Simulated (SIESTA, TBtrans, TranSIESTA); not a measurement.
# Heat dissipated in the emitting and collecting leads of a stretched aluminium chain at 0.15 V

## What is wanted

An atomic-scale contact carries its current without heating itself much: the electrons cross elastically and lose their energy in the metal on either side, within an inelastic length. Anyone placing a thermometer or a heat sink beside such a contact needs to know how much of the power $IV$ arrives on each side. The case here is a monatomic aluminium chain with one bond drawn out by 1.8 Å, at 0.15 V and 300 K.

## Model

An electron that crosses at energy $E$ leaves a vacancy at a depth $\mu_L-E$ in the emitter (L) and arrives at a height $E-\mu_R$ in the collector (R). Relaxation in the two leads releases

$$P_L=\frac{2}{h}\int(\mu_L-E)\,T(E)\,(f_L-f_R)\,dE,\qquad P_R=\frac{2}{h}\int(E-\mu_R)\,T(E)\,(f_L-f_R)\,dE .$$

The sum is $P=IV$. With energies counted from the Fermi level and the bias split evenly, $\mu_{L,R}=\pm eV/2$, the difference is

$$P_R-P_L=\frac{4}{h}\int E\,T(E)\,(f_L-f_R)\,dE .$$

Since $f_L-f_R$ is even in $E$, only the odd part of $T(E)$ contributes. Two approximations enter: $T(E)$ keeps its zero-bias form, and it is replaced by a straight line, $T=T_0+T'E$. Then $P=G_0T_0V^2$, with $G_0=2e^2/h$, and

$$P_R-P_L=\frac{2G_0T'}{e^2}\left[\frac{\pi^2}{3}(k_B\Theta)^2\,eV+\frac{(eV)^3}{12}\right].$$

The first term is the Peltier contribution: heat taken from the emitter and delivered to the collector, so that it counts twice in the difference. The second survives at zero temperature.

## Input

| quantity | symbol | value | unit | origin |
| --- | --- | --- | --- | --- |
| transmission per spin one grid step below the Fermi level | $T_-$ | 0.03354 | – | computed [1] |
| transmission at the Fermi level | $T_0$ | 0.03583 | – | computed [1] |
| transmission one grid step above | $T_+$ | 0.03804 | – | computed [1] |
| grid step | $\delta$ | 0.02500 | eV | computed [1] |
| bias, split evenly | $V$ | 0.15 | V | chosen condition |
| temperature of both leads | $\Theta$ | 300 | K | chosen condition |
| level of the transmission function | $\text{level}$ | PBE, DZP atomic-orbital basis | – | computed [1] |

[1] Computed: TBtrans 5.4.2, PBE, numerical atomic orbitals (DZP), PseudoDojo norm-conserving files converted to PSML; open system by non-equilibrium Green functions.

Constants: $k_B$ = 8.6173×10⁻⁵ eV/K; $G_0$ = 7.7481×10⁻⁵ S.

## Working

The slope of the transmission and the thermal energy are

$$T'=\frac{T_+-T_-}{2\delta}=\frac{0.03804-0.03354}{2\times0.02500\ \text{eV}}=0.0900\ \text{eV}^{-1},$$

$$k_B\Theta=8.6173\times10^{-5}\ \text{eV/K}\times300\ \text{K}=0.02585\ \text{eV}.$$

The total power is

$$P=7.7481\times10^{-5}\ \text{S}\times0.03583\times(0.15\ \text{V})^2=62.5\ \text{nW}.$$

With energies in eV, the division by $e^2$ turns eV² into V², and siemens times V² gives watts. The Peltier part of the difference is

$$\Delta P_1=2\times7.7481\times10^{-5}\times0.0900\times\frac{\pi^2}{3}\times0.02585^2\times0.15\ \text{W}=4.60\ \text{nW},$$

and the cubic part is

$$\Delta P_3=2\times7.7481\times10^{-5}\times0.0900\times\frac{0.15^3}{12}\ \text{W}=3.92\ \text{nW}.$$

Together,

$$P_R-P_L=4.60+3.92=8.52\ \text{nW},\qquad \frac{P_R}{P}=\frac12+\frac{8.52}{2\times62.5}=0.568 .$$

Half of the Peltier term is taken from the emitter, which also receives half of the Joule heat. At small bias the Peltier part, linear in $V$, outweighs the Joule heat, which is quadratic in $V$, and the emitter is cooled. With the cubic term dropped, which is safe while $eV$ is well below $2\pi k_B\Theta$, $P_L$ changes sign at

$$V_{\text{cool}}=2\Theta|S|=\frac{2T'}{eT_0}\,\frac{\pi^2}{3}(k_B\Theta)^2=\frac{2\times0.0900}{0.03583}\times\frac{\pi^2}{3}\times0.02585^2\ \text{V}=11.0\ \text{mV}.$$

The working bias lies far above this, so both leads are heated.

## What the share depends on

Dividing the difference by $2P$ gives

$$\frac{P_R}{P}-\frac12=\frac{T'}{T_0}\left[\frac{eV}{12}+\frac{\pi^2(k_B\Theta)^2}{3\,eV}\right].$$

A constant factor on $T(E)$ changes the power but not the share; only the relative slope $T'/T_0$ counts. The bracket has its minimum where its two terms are equal, at $eV=2\pi k_B\Theta$, or about 0.16 eV. The chosen bias is close to it, so small changes of bias hardly move the share. A temperature higher by a tenth raises the Peltier part by about a fifth and the whole difference by about a tenth.

## Is the straight line good enough?

transmission over the range that the bias window and its thermal edges cover (input of the reference) (computed: TBtrans 5.4.2, PBE, numerical atomic orbitals (DZP), PseudoDojo norm-conserving files converted to PSML; open system by non-equilibrium Green functions):

| E − E_F (eV) | T(E) |
| --- | --- |
| −0.2000 | 0.01622 |
| −0.1500 | 0.02129 |
| −0.1000 | 0.02631 |
| −0.05000 | 0.03119 |
| 0 | 0.03583 |
| 0.05000 | 0.04019 |
| 0.1000 | 0.04424 |
| 0.1500 | 0.04799 |
| 0.2000 | 0.05144 |

The mean of the transmissions at $\pm0.1$ eV lies about 1.5 % below $T_0$. The curve therefore bends downwards, and by less nearer the Fermi level, where most of the current flows. The straight line should overstate the total power by roughly half of this.

The bend is even in $E$ and drops out of the difference between the leads. What remains there is a slight weakening of the odd part: the transmissions at $\pm0.1$ eV differ by about 0.4 % less than the straight line gives. This too makes the estimate slightly high.

| quantity | model | reference value | unit | model less reference |
| --- | --- | --- | --- | --- |
| difference of the two powers | 8.52 | 8.47 (a) | nW | +0.050 (+0.6 %) |
| total power | 62.5 | 62.0 (a) | nW | +0.50 (+0.8 %) |
| share in the collector | 0.568 | 0.568 (a) | – | 0 |

(a) Full calculation, as in [1].

The reference integrates the whole zero-bias $T(E)$ with the Fermi functions. It comes from the same PBE calculation as the slope, so it tests the straight line and not the junction model. Both powers come out high by less than one per cent, with the sign and size that the table leads one to expect. The two errors nearly cancel in the share, which is why it agrees to every printed digit.

## Answer and its doubt

The collector receives about 57 % of the heat and the emitter about 43 %, roughly 36 and 27 nW. For this model junction the expansion adds no doubt that matters.

For a real contact the doubt lies in $T'/T_0$. Half the relative slope would bring the collector's share to about 53 %, and twice the slope to about 64 %. The atoms sit at typical bond lengths without relaxation, and the leads are chains with narrow bands and poor screening. Level shifts under bias are outside both estimate and reference. Because the two halves of the chain are mirror images, reversing the bias cannot change the transmission at a given energy, so these shifts enter only from second order in $V$.

A better number needs a relaxed contact between bulk aluminium electrodes, with the transmission found self-consistently at 0.15 V. Vibrations would have to be added to obtain the heat released in the contact itself. In an experiment, one calorimeter in one lead is enough: reversing the bias swaps emitter and collector, and for a symmetric contact the change in the reading is $P_R-P_L$.

## What the agreement says about the aluminium chain

The transmission more than triples between $-0.2$ and $+0.2$ eV, yet it does so smoothly, with no sharp resonance in the range that carries the current. That is why a slope taken at the Fermi level suffices. Electrons cross preferentially in the upper part of the window, which favours the collector and makes the thermopower negative.

The downward bend also bears on the origin of the slope. The exponential factor of a tunnel barrier rises with energy too, but it bends upwards. That factor alone therefore cannot explain the curve, and the electronic states of the chain on either side of the long bond must help to shape it. Those states are what bulk electrodes would alter, so the size of the asymmetry is less transferable to a real aluminium contact than the close numerical agreement might suggest.

Measured cost of this study's runs, whether or not they are used above (PBE, Al, k-mesh 1×1×2, basis DZP, transverse mesh 1×1), all on 4 MPI ranks of Arm Neoverse V2, shared host:

| program | run | atoms | runs | wall time |
| --- | --- | --- | --- | --- |
| SIESTA | SCF | 4 | 6 | 2.8 s each |
| TranSIESTA | SCF | 12 | 12 | 13 to 22 s each |
| TBtrans | transmission | 12 | 1 | 1.2 s |

Each time is that of one step. Some steps read the files of earlier runs, which need not all be listed here.
